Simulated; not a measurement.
# 1T-NbTe2 under Sb2Se3 quintuple layer, AA': dipole of the cell against applied field, fitted and tested on a withheld row

System: 1T-NbTe2 under Sb2Se3 quintuple layer, AA', 2 Te, 1 Nb, 3 Se and 2 Sb in the cell. Cell as run: a = 3.851, b = 3.851, c = 31.569 Å, angles 90.0, 90.0, 120.0°, 8 atoms. From the study “Stack of 1T-NbTe2 under Sb2Se3 quintuple layer, upper layer turned by 180° in a perpendicular field”.

Method: plane-wave DFT, PBE-D3(BJ), built-in PAW; response to a field along the normal, atoms held. The program's warnings: xc potential rough in thin density. There is no gap over 0.03 eV, with or without the field. The first relaxation ran with spin and lost its moment, and the later runs have none; other magnetic states were not tried. Spin-orbit coupling is left out, which matters for the bands of elements this heavy.

Computed values, one withheld:

| applied field (V/Å) | dipole of the cell (e·Å) |
| --- | --- |
| -0.3 | -0.3308 |
| -0.1 | -0.1094 |
| 0 | 0.0015 |
| 0.1 | ? |
| 0.5 | 0.5587 |

What dipole of the cell should the row at applied field = 0.1 V/Å hold? Fit a suitable law to the other rows.

**Law.** In a weak field the induced dipole is proportional to the field, so the points should lie on a straight line whose intercept is the permanent dipole. In symbols, p = c0 + c1 F, with dipole of the cell in e·Å.

**Fit.** Least squares on 4 rows: the means are 0.025 for F and 0.03 for the value; the sums about the means are Sxx = 0.3475 and Sxy = 0.38653. So c1 = Sxy/Sxx = 1.11232 and c0 = 0.03 − c1 × 0.025 = 0.0021921.

| applied field (V/Å) | computed | fit | computed − fit |
| --- | --- | --- | --- |
| -0.3 | -0.3308 | -0.33150 | 0.00070 |
| -0.1 | -0.1094 | -0.10904 | -0.00036 |
| 0 | 0.0015 | 0.00219 | -0.00069 |
| 0.5 | 0.5587 | 0.55835 | 0.00035 |

The slope, 1.11 e Å²/V, is the response of the cell; times 14.40 eV Å it is a polarisability volume α of 16 Å³. Over the cell's area of 12.84 Å², 4πα/A = 15.7 Å, which in a slab model is d (1 − 1/ε).

**Prediction.** At applied field = 0.1 V/Å the law predicts 0.11342 e·Å. The computed value is 0.1125 e·Å, 0.00092 below the prediction (0.8 % of it). The row lies between fitted rows, so this is an interpolation. The miss is 1.7 times the rms residual of the fit, 0.00055.

Measured cost of this study's runs, whether or not they are used above (PBE-D3(BJ), NbSb2Te2Se3, 8 atoms, k-mesh 12×12×1, cutoff 420 eV), all on 4 threads of Intel Xeon Platinum 8488C (Sapphire Rapids), shared host:

| run | runs | wall time |
| --- | --- | --- |
| SCF, bands and DOS | 2 | 35 to 39 s each |
| SCF and bands | 3 | 27 s each |

[Hosts, paths, dates, database ids (printed as entryN), source tags and the programs' standing remarks are cut or masked in the printed files.]

[Maps of the electrostatic potential energy from the program leave out the sawtooth potential of an applied field or a dipole correction, so their vacuum need not be flat; planar profiles and work functions include it.]
